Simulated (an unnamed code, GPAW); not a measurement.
## butane-1,4-diamine between two Ir chains: relaxation, then transmission at several levels

Wanted: T(E) of butane-1,4-diamine between two Ir chains at a relaxed geometry in two programs, beside the unrelaxed structure.

Main program and level: GPAW 26.7.0 and the unnamed code; unnamed-code plane waves; relaxation of the junction with the lead ends held; PAW set soft_1, in the first sound run; inputs show where later runs differ.

This is a report of a sequence of runs, with most program output left out.

## (1) The starting structure

The cell holds 34 atoms: 16 Ir, 2 N, 12 H and 4 C. Its edges and angles: a = 9.257 Å, b = 9.000 Å, c = 44.365 Å, α = 90.0°, β = 90.0°, γ = 90.0°. Regions: left lead, 8 atoms (8 Ir); channel, 18 atoms (2 N, 12 H and 4 C); right lead, 8 atoms (8 Ir). Vacuum lies along a and b. The structure is stacked along c, and the current runs across the ab planes.

## (2) Relaxation

Transmission follows bond lengths closely, so the atoms between the held lead ends are relaxed first, from a slightly shaken start that lets symmetry break.

The input, input.yaml:

```yaml
crystal:
  lattice:
    - [9.2571425044, 0.0, 0.0]
    - [0.0, 9.0, 0.0]
    - [0.0, 0.0, 44.3654945588]
  atoms:
    - { symbol: Ir, position: [0.5, 0.5, 0.0259210454] }
    - { symbol: Ir, position: [0.5, 0.5, 0.0777631363] }
    - { symbol: Ir, position: [0.5, 0.5, 0.1296052272] }
    - { symbol: Ir, position: [0.5, 0.5, 0.181447318] }
    - { symbol: Ir, position: [0.5, 0.5, 0.2332894089] }
    - { symbol: Ir, position: [0.5, 0.5, 0.2851314997] }
    - { symbol: Ir, position: [0.4998706145, 0.4958075443, 0.3387141481] }
    - { symbol: Ir, position: [0.5015613824, 0.5021451554, 0.3886750812] }
    - { symbol: "N", position: [0.4170529903, 0.5011235415, 0.4320180514] }
    - { symbol: H, position: [0.3491056296, 0.5924671216, 0.4340150545] }
    - { symbol: H, position: [0.3506972868, 0.4071864685, 0.4330890901] }
    - { symbol: H, position: [0.5873717834, 0.5989613029, 0.4541252981] }
    - { symbol: H, position: [0.5934617136, 0.3990057344, 0.4548535746] }
    - { symbol: C, position: [0.5213563565, 0.4981057967, 0.4572003418] }
    - { symbol: C, position: [0.4457757982, 0.5026369854, 0.4878073153] }
    - { symbol: H, position: [0.3770594438, 0.5964645875, 0.4890782044] }
    - { symbol: H, position: [0.3787114091, 0.3998396659, 0.4893217039] }
    - { symbol: H, position: [0.6239091486, 0.4003112261, 0.5106674902] }
    - { symbol: H, position: [0.6210396322, 0.5972055568, 0.5113036403] }
    - { symbol: C, position: [0.5483057658, 0.4986695111, 0.51307067] }
    - { symbol: C, position: [0.4774421163, 0.5024604732, 0.5429577638] }
    - { symbol: H, position: [0.4116281688, 0.4046028714, 0.5458904468] }
    - { symbol: H, position: [0.4069272577, 0.603826057, 0.5454580041] }
    - { symbol: H, position: [0.6504999307, 0.4062903362, 0.5658279461] }
    - { symbol: H, position: [0.6500969135, 0.5857500968, 0.566599103] }
    - { symbol: "N", position: [0.5886737044, 0.4952365213, 0.5679022017] }
    - { symbol: Ir, position: [0.5026343147, 0.4987429573, 0.6117158012] }
    - { symbol: Ir, position: [0.5004520533, 0.4943402626, 0.6612679654] }
    - { symbol: Ir, position: [0.5, 0.5, 0.7148685003] }
    - { symbol: Ir, position: [0.5, 0.5, 0.7667105911] }
    - { symbol: Ir, position: [0.5, 0.5, 0.818552682] }
    - { symbol: Ir, position: [0.5, 0.5, 0.8703947728] }
    - { symbol: Ir, position: [0.5, 0.5, 0.9222368637] }
    - { symbol: Ir, position: [0.5, 0.5, 0.9740789546] }
kpoints:
  mp_grid: { grid: [1, 1, 2] }
hamiltonian:
  xc: pbe
  pseudopotentials: { kind: paw, paw: { folder: soft_1 } }
scf:
  occupations: { method: fermi_dirac, width: 0.1 }
relax:
  f_tol: 0.03
  max_steps: 80
  constraints: [{ sites: [0, 1, 2, 3, 4, 5, 28, 29, 30, 31, 32, 33] }]
```

Command:

```
dft run input.yaml --threads 4 --pin off --max-ram 8192MiB --backend cpu --events-out ev --progress --plain --runs-dir out
```

Run time: 11 min. Hardware: 4 threads of Arm Neoverse V1, shared host; peak memory 6.1 GiB; 43 min of CPU time.

The steps of the relaxation (22 of 25):

```csv
step,energy less that of the first step (eV),largest force component (eV/Å)
1,0.0000,2.9197
2,-0.7665,1.2821
3,-1.1557,0.8471
4,-1.4259,0.6487
6,-1.8914,0.3246
7,-2.0244,0.2650
8,-2.0893,0.0705
9,-2.1011,0.0348
10,-2.1038,0.0461
11,-2.1056,0.0715
12,-2.1094,0.0276
14,-2.1159,0.1322
15,-2.1193,0.2173
16,-2.1230,0.2728
17,-2.1352,0.1682
18,-2.1465,0.0317
19,-2.1510,0.1048
20,-2.1535,0.1076
22,-2.1578,0.0350
23,-2.1584,0.0435
24,-2.1587,0.0332
25,-2.1589,0.0264
```

The atoms that moved most (Å):

```csv
atom,dx,dy,dz,length
Ir7,-0.446,-1.221,-0.489,1.388
Ir28,0.417,-1.218,0.490,1.377
H24,-0.386,-1.065,0.336,1.182
H11,0.335,-1.049,-0.288,1.138
H10,0.065,-1.109,-0.217,1.132
H25,-0.061,-1.080,0.190,1.098
N9,0.188,-0.983,-0.199,1.020
N26,-0.260,-0.944,0.203,0.999
```

This step gave:

| Quantity | Value |
| --- | --- |
| free energy | -192894.9087 eV |
| smearing term TS | 1.592 eV |
| symmetry operations | 1 |

The relaxation lowered the energy of the cell by 2.16 eV.

## (3) Plane-wave reference (PBE)

A plane-wave run comes first: its basis does not favour the atoms, so it serves as the reference for the orbital bases.

This step: unnamed-code plane waves; Landauer transmission by layers, zero bias; PAW set soft_1 (unnamed code).

The input, input.yaml:

```yaml
crystal:
  lattice:
    - [9.2571425044, 0.0, 0.0]
    - [0.0, 9.0, 0.0]
    - [0.0, 0.0, 44.3654945588]
  atoms:
    - { symbol: Ir, position: [0.5, 0.5, 0.0259210454] }
    - { symbol: Ir, position: [0.5, 0.5, 0.0777631363] }
    - { symbol: Ir, position: [0.5, 0.5, 0.1296052272] }
    - { symbol: Ir, position: [0.5, 0.5, 0.181447318] }
    - { symbol: Ir, position: [0.5, 0.5, 0.2332894089] }
    - { symbol: Ir, position: [0.5, 0.5, 0.2851314997] }
    - { symbol: Ir, position: [0.4517192872, 0.3601547231, 0.3277020968] }
    - { symbol: Ir, position: [0.4888440062, 0.4201053099, 0.3766146019] }
    - { symbol: "N", position: [0.4373563372, 0.3919232294, 0.4275252081] }
    - { symbol: H, position: [0.3561508285, 0.4692387435, 0.4291180053] }
    - { symbol: H, position: [0.386865988, 0.2906392864, 0.4266020629] }
    - { symbol: H, position: [0.5937719054, 0.5037724655, 0.4536189867] }
    - { symbol: H, position: [0.6091495992, 0.3083113358, 0.4535404372] }
    - { symbol: C, position: [0.5314684153, 0.4001861047, 0.4551859419] }
    - { symbol: C, position: [0.4495952018, 0.3940070937, 0.4858063617] }
    - { symbol: H, position: [0.3759265347, 0.4901045919, 0.4870747262] }
    - { symbol: H, position: [0.3806316675, 0.2941561863, 0.4861606744] }
    - { symbol: H, position: [0.615278059, 0.2915117117, 0.5138492879] }
    - { symbol: H, position: [0.6241386895, 0.4873102836, 0.512939982] }
    - { symbol: C, position: [0.5484492741, 0.3928876639, 0.5142049037] }
    - { symbol: C, position: [0.4667249128, 0.4008792339, 0.5448263584] }
    - { symbol: H, position: [0.3870815362, 0.3107884223, 0.5464648081] }
    - { symbol: H, position: [0.4066629356, 0.505856373, 0.5464022209] }
    - { symbol: H, position: [0.6088489996, 0.2879432465, 0.5734069031] }
    - { symbol: H, position: [0.6435566153, 0.4657793052, 0.5708926989] }
    - { symbol: "N", position: [0.5606320469, 0.3904026207, 0.5724835343] }
    - { symbol: Ir, position: [0.5099388887, 0.419560037, 0.623389302] }
    - { symbol: Ir, position: [0.5454950659, 0.359027406, 0.67231701] }
    - { symbol: Ir, position: [0.5, 0.5, 0.7148685003] }
    - { symbol: Ir, position: [0.5, 0.5, 0.7667105911] }
    - { symbol: Ir, position: [0.5, 0.5, 0.818552682] }
    - { symbol: Ir, position: [0.5, 0.5, 0.8703947728] }
    - { symbol: Ir, position: [0.5, 0.5, 0.9222368637] }
    - { symbol: Ir, position: [0.5, 0.5, 0.9740789546] }
kpoints:
  mp_grid: { grid: [1, 1, 2] }
hamiltonian:
  xc: pbe
  pseudopotentials: { kind: paw, paw: { folder: soft_1 } }
scf:
  occupations: { method: fermi_dirac, width: 0.1 }
output:
  transmission:
    leads: [[0, 1]]
    e_range: [-2, 2]
    de: 0.025
    kmesh: [1, 1]
    reduced_basis: true
  write_potential: true
  write_density: true
  volumetric_format: npy
  elf: true
```

Elapsed: 4 min, on 4 threads; peak memory 6.3 GiB.

Numbers from this step:

* lead level: 0 eV from the Fermi level
* transmission at the Fermi level (one spin): 0.002931
* open channels of the lead at the Fermi level (one spin): 6
* step of the potential along the lead: 13.6 meV
* offset of the lead: 0 Å
* filling of the lead less its bulk value, in size: 2.6 meV
* conductance: 0.003109 G₀

One spin. The transmission, zone mean by energy, zero at the Fermi level:

```csv
energy (eV),"transmission, zone mean"
-2.000,2.2e-5
-1.900,8.7e-4
-1.800,5.3e-4
-1.700,4.2e-4
-1.600,6.9e-4
-1.500,0.00123
-1.400,4.3e-4
-1.300,3.2e-4
-1.200,2.6e-4
-1.100,2.7e-4
-1.000,3.3e-4
-0.900,2.0e-4
-0.800,1.7e-4
-0.700,1.6e-4
-0.600,1.7e-4
-0.500,3.0e-4
-0.400,0.00116
-0.300,0.00519
-0.200,0.00536
-0.100,0.00371
0.000,0.00293
0.100,0.00443
0.200,0.00642
0.300,0.00820
0.400,0.00772
0.500,0.00640
0.600,0.00551
0.700,0.00494
0.800,0.00440
0.900,0.00364
1.000,0.00283
1.100,0.00329
1.200,0.00406
1.300,0.00516
1.400,0.00658
1.500,0.00814
1.600,0.00925
1.700,0.00860
1.800,0.00435
1.900,0.0473
1.950,0.972
2.000,0.316
```

One spin. The open channels, zone mean by energy, zero at the Fermi level:

```csv
energy (eV),"open channels, zone mean"
-2.000,3
-1.900,4
-1.800,4
-1.700,4
-1.600,4
-1.500,4
-1.400,6
-1.300,6
-1.200,6
-1.100,6
-1.000,4
-0.900,6
-0.800,6
-0.700,6
-0.600,6
-0.500,6
-0.400,6
-0.300,6
-0.200,6
-0.100,6
0.000,6
0.100,4
0.200,4
0.300,4
0.400,4
0.500,4
0.600,4
0.700,4
0.800,4
0.900,4
1.000,3
1.100,3
1.200,3
1.300,3
1.400,3
1.500,3
1.600,3
1.700,3
1.800,3
1.900,3
2.000,3
```

Crystal 0, spin -, k parallel (0, 0); distinct values, listed up to 1.5 1/Å. The Im kz of the slowest decaying states by energy, zero at the Fermi level:

```csv
energy (eV),decay 1 (Å⁻¹),decay 2 (Å⁻¹),decay 3 (Å⁻¹),decay 4 (Å⁻¹)
-2.000,0.0704,0.552,0.553,1.33
-1.800,0.450,0.450,1.31,1.31
-1.600,0.307,0.308,1.29,1.29
-1.400,1.27,1.27,1.33,1.44
-1.200,1.25,1.25,1.31,1.42
-1.000,0.00101,1.23,1.23,1.29
-0.800,1.21,1.21,1.27,1.38
-0.600,1.18,1.19,1.25,1.36
-0.400,1.16,1.17,1.23,1.34
-0.200,1.14,1.14,1.21,1.32
0.000,1.12,1.12,1.18,1.30
0.200,0.243,0.243,1.09,1.10
0.400,0.367,0.367,1.07,1.08
0.600,0.451,0.451,1.05,1.05
0.800,0.515,0.515,1.02,1.03
1.000,0.0932,0.567,0.567,0.996
1.200,0.197,0.610,0.610,0.971
1.400,0.258,0.648,0.945,0.951
1.600,0.303,0.681,0.681,0.919
1.800,0.340,0.710,0.892,0.899
2.000,0.371,0.735,0.735,0.865
```

Crystal 0, spin -, k parallel (0, 0). The Re kz of states that move upwards by energy, zero at the Fermi level:

```csv
energy (eV),channel 1 (Å⁻¹),channel 2 (Å⁻¹),channel 3 (Å⁻¹),channel 4 (Å⁻¹),channel 5 (Å⁻¹),channel 6 (Å⁻¹)
-2.000,-0.683,-0.683,0.705,-,-,-
-1.800,-0.651,-0.650,0.252,0.722,-,-
-1.600,-0.619,-0.618,0.365,0.739,-,-
-1.400,-0.588,-0.587,0.141,0.142,0.451,0.757
-1.200,-0.557,-0.557,0.377,0.378,0.524,0.775
-1.000,-0.527,0.525,0.588,0.794,-,-
-0.800,-0.498,-0.497,0.645,0.649,0.650,0.815
-0.600,-0.469,-0.468,0.696,0.766,0.767,0.839
-0.400,-0.440,-0.439,0.739,0.869,0.885,0.885
-0.200,-0.411,-0.410,0.775,0.906,1.02,1.02
0.000,-0.382,-0.381,0.804,0.949,1.21,1.21
0.200,-0.353,-0.353,0.828,1.000,-,-
0.400,-0.324,-0.324,0.848,1.06,-,-
0.600,-0.295,-0.294,0.866,1.12,-,-
0.800,-0.265,-0.265,0.884,1.21,-,-
1.000,-0.235,-0.235,0.900,-,-,-
1.200,-0.204,-0.204,0.916,-,-,-
1.400,-0.172,-0.171,0.932,-,-,-
1.600,-0.138,-0.137,0.947,-,-,-
1.800,-0.100,-0.0994,0.962,-,-,-
2.000,-0.0532,-0.0518,0.978,-,-,-
```

The electrostatic potential energy of an electron (with the applied field's), less the Fermi level, planar mean oscillates, so the rows of the table below give means over windows of 2 Å about each position, cut where the curve ends. Its first 14 maxima inside the range that stand out by 2 % of the span (Å: eV): 2.4: 5.27, 4.6: 5.27, 7.0: 5.24, 9.2: 5.17, 11.5: 4.99, 13.6: 4.15, 15.7: 4.36, 17.9: 3.58, 19.5: 2.20, 20.9: 2.27, 22.2: 2.06, 23.5: 2.27, 24.8: 2.20, 26.5: 3.58. Its first 14 minima: 1.2: 3.45, 3.4: 3.43, 5.8: 3.42, 8.0: 3.38, 10.4: 3.26, 12.7: 2.95, 14.5: 2.75, 16.9: 2.38, 19.1: 1.68, 20.1: 1.31, 21.6: 1.21, 22.8: 1.21, 24.3: 1.31, 25.3: 1.68.

Table of electrostatic potential energy of an electron (with the applied field's), less the Fermi level, planar mean by z; means over each step:

```csv
z (Å),"electrostatic potential energy of an electron (with the applied field's), less the Fermi level, planar mean (eV)"
0,4.49
2,4.45
4,4.33
6,4.22
8,4.15
10,4.11
12,4.01
14,3.39
16,3.42
18,2.96
20,1.85
22,1.61
24,1.85
26,2.79
28,3.25
30,3.42
32,3.81
34,4.03
36,4.18
38,4.34
40,4.45
42,4.48
44,4.10
```

The valence density, planar mean oscillates, so the rows of the table below give means over windows of 2.22 Å about each position, cut where the curve ends. Its first 14 maxima inside the range that stand out by 2 % of the span (Å: e/Å³): 1.2: 0.175, 3.4: 0.174, 5.8: 0.175, 8.0: 0.174, 10.4: 0.176, 12.7: 0.174, 14.5: 0.177, 16.7: 0.179, 18.9: 0.0814, 20.1: 0.0679, 21.6: 0.0682, 22.8: 0.0682, 24.3: 0.0679, 25.4: 0.0814. Its first 14 minima: 2.4: 0.0274, 4.6: 0.0270, 7.0: 0.0273, 9.2: 0.0271, 11.5: 0.0276, 13.6: 0.0435, 15.7: 0.0325, 17.9: 0.0150, 19.7: 0.0497, 20.9: 0.0386, 22.2: 0.0476, 23.5: 0.0386, 24.7: 0.0498, 26.5: 0.0150.

The valence density, planar mean by z; means over each step:

```csv
z (Å),"valence density, planar mean (e/Å³)"
1.11,0.0909
3.33,0.0909
5.55,0.0908
7.77,0.0907
9.99,0.0905
12.21,0.0916
14.43,0.0971
16.65,0.0922
18.87,0.0493
21.09,0.0545
23.31,0.0547
25.53,0.0486
27.75,0.0924
29.97,0.0977
32.19,0.0913
34.41,0.0903
36.63,0.0906
38.85,0.0908
41.07,0.0908
43.29,0.0965
```

Valence density in the ca plane at fractional y = 0.400, with atoms of Ir and N and C within 0.2 Å of it. It is the smooth field of the valence electrons, not physical close to the nuclei.

Ten steps, logarithmic in the rise over the least value, from '0' (0.0 e/Å³) to '9' (8.7 e/Å³), each cell a mean:
```
00000000000000000000000000000000000000000000
00000000000000000000000000000000000000000000
00000000000000000000000000000000000000000000
00000000000000000000000000000000000000000000
00000000000000000000000000000000000000000000
00000000000000000000000000000000000000000000
00000000000000000000000000000000010000011100
00000000000000001000000011110001222100233211
11111111111111122210000123321012443211356532
22222322222222345431111245542224565323577743
32234443445444578753223356654345666544678754
43345554578755799974345666665556666666667643
43334555689975799974467765556666555666654433
32233444689865578853478764345665333466532112
11112223467753445532357652224554211345321001
00001112244432222211234431112332100122210000
00000001122211111100012210001111000011000000
00000000000000000000000000000000000000000000
00000000000000000000000000000000000000000000
00000000000000000000000000000000000000000000
00000000000000000000000000000000000000000000
00000000000000000000000000000000000000000000
00000000000000000000000000000000000000000000
00000000000000000000000000000000000000000000
```
Columns run along c (16.0 Å, from fractional 0.25 to 0.61 of the cell), rows up along a (9.3 Å). Atoms in or near the plane, at fractional coordinates: Ir at (0.38, 0.49), N at (0.43, 0.44), C at (0.46, 0.53), C at (0.49, 0.45), C at (0.51, 0.55), C at (0.54, 0.47), N at (0.57, 0.56).

Electrostatic potential energy in the ca plane at fractional y = 0.400, with atoms of Ir and N and C within 0.2 Å of it. With pseudopotentials it is smooth inside the atoms' cores, unlike the true potential.

Ten even steps from '0' (-55 eV) to '9' (3 eV), each cell a mean:
```
99999999999999999999999999999999999999999999
99999999999999999999999999999999999999999999
99999999999999999999999999999999999999999999
99999999999999999999999999999999999999999999
99999999999999999999999999999999999999999999
99999999999999999999999999999999999999999999
99999999999999999999999999999999999999999999
99999999999999999999988899999999999899999999
99999998889999877899976689988889875578999999
78999986458998523788840168863358730027889999
37999871016887200577730058610015610005877899
05887661016545412531353478500004620016765789
05862035455002667610068898610016863368866789
37850037886002788731379999863358998889888899
88973268998546899877789999988899999999999999
99988789999888999999999999999999999999999999
99999899999999999999999999999999999999999999
99999999999999999999999999999999999999999999
99999999999999999999999999999999999999999999
99999999999999999999999999999999999999999999
99999999999999999999999999999999999999999999
99999999999999999999999999999999999999999999
99999999999999999999999999999999999999999999
99999999999999999999999999999999999999999999
```
Columns run along c (16.0 Å, from fractional 0.39 to 0.75 of the cell; values clipped at the 3rd and 97th percentile), rows up along a (9.3 Å). Atoms in or near the plane, at fractional coordinates: N at (0.43, 0.44), C at (0.46, 0.53), C at (0.49, 0.45), C at (0.51, 0.55), C at (0.54, 0.47), N at (0.57, 0.56), Ir at (0.62, 0.51).

ELF in the ca plane at fractional y = 0.400, with atoms of Ir and N and C within 0.2 Å of it. It is the smooth field of the valence electrons, not physical close to the nuclei.

Ten even steps from '0' (0.00) to '9' (0.92), each cell a mean:
```
00000000000000000000000000000000000000000000
00000000000000000000000000000000000000000000
00000000000000000000000000000000000000000000
00000000000000000000000000000000000000000000
00000000000000000000000011000011110000000000
00000000000000000011000012111122211000000000
00001100001221000244200133222233322111110011
00023320002453100467410134333334432222221112
00136641003675201588641244334345433433332222
10146652124545422664672245444356543443343233
54452156567304865862693256554456644444343234
98884289779748974887992365554456644444443245
96697698338868820566751356643445544444343244
82375465225533544532221245533433344333343233
66773125665201367620001234433333333333333223
47762013564100245410001233332222222223322222
24541001332000022200001223221000111112111111
01210000110000000000000112110000000011100000
00000000000000000000000011000000000000000000
00000000000000000000000000000000000000000000
00000000000000000000000000000000000000000000
00000000000000000000000000000000000000000000
00000000000000000000000000000000000000000000
00000000000000000000000000000000000000000000
```
Columns run along c (16.0 Å, from fractional 0.42 to 0.78 of the cell), rows up along a (9.3 Å). Atoms in or near the plane, at fractional coordinates: N at (0.43, 0.44), C at (0.46, 0.53), C at (0.49, 0.45), C at (0.51, 0.55), C at (0.54, 0.47), N at (0.57, 0.56), Ir at (0.62, 0.51).

The largest of the program's own error estimates on the conductance is 7.5 %. T at the Fermi level is 0.00293 of 6 open channels a spin, without spin-orbit coupling, which is large for these atoms.

[end of part 1 of 2]

[Logs are printed without paths, hosts, clocks, repeated set-up lines and the standing remarks that a program may print on its own settings, such as how far it seeks lower states.]

[Hosts, paths, dates, database ids (printed as entryN), source tags and the programs' standing remarks are cut or masked in the printed files.]
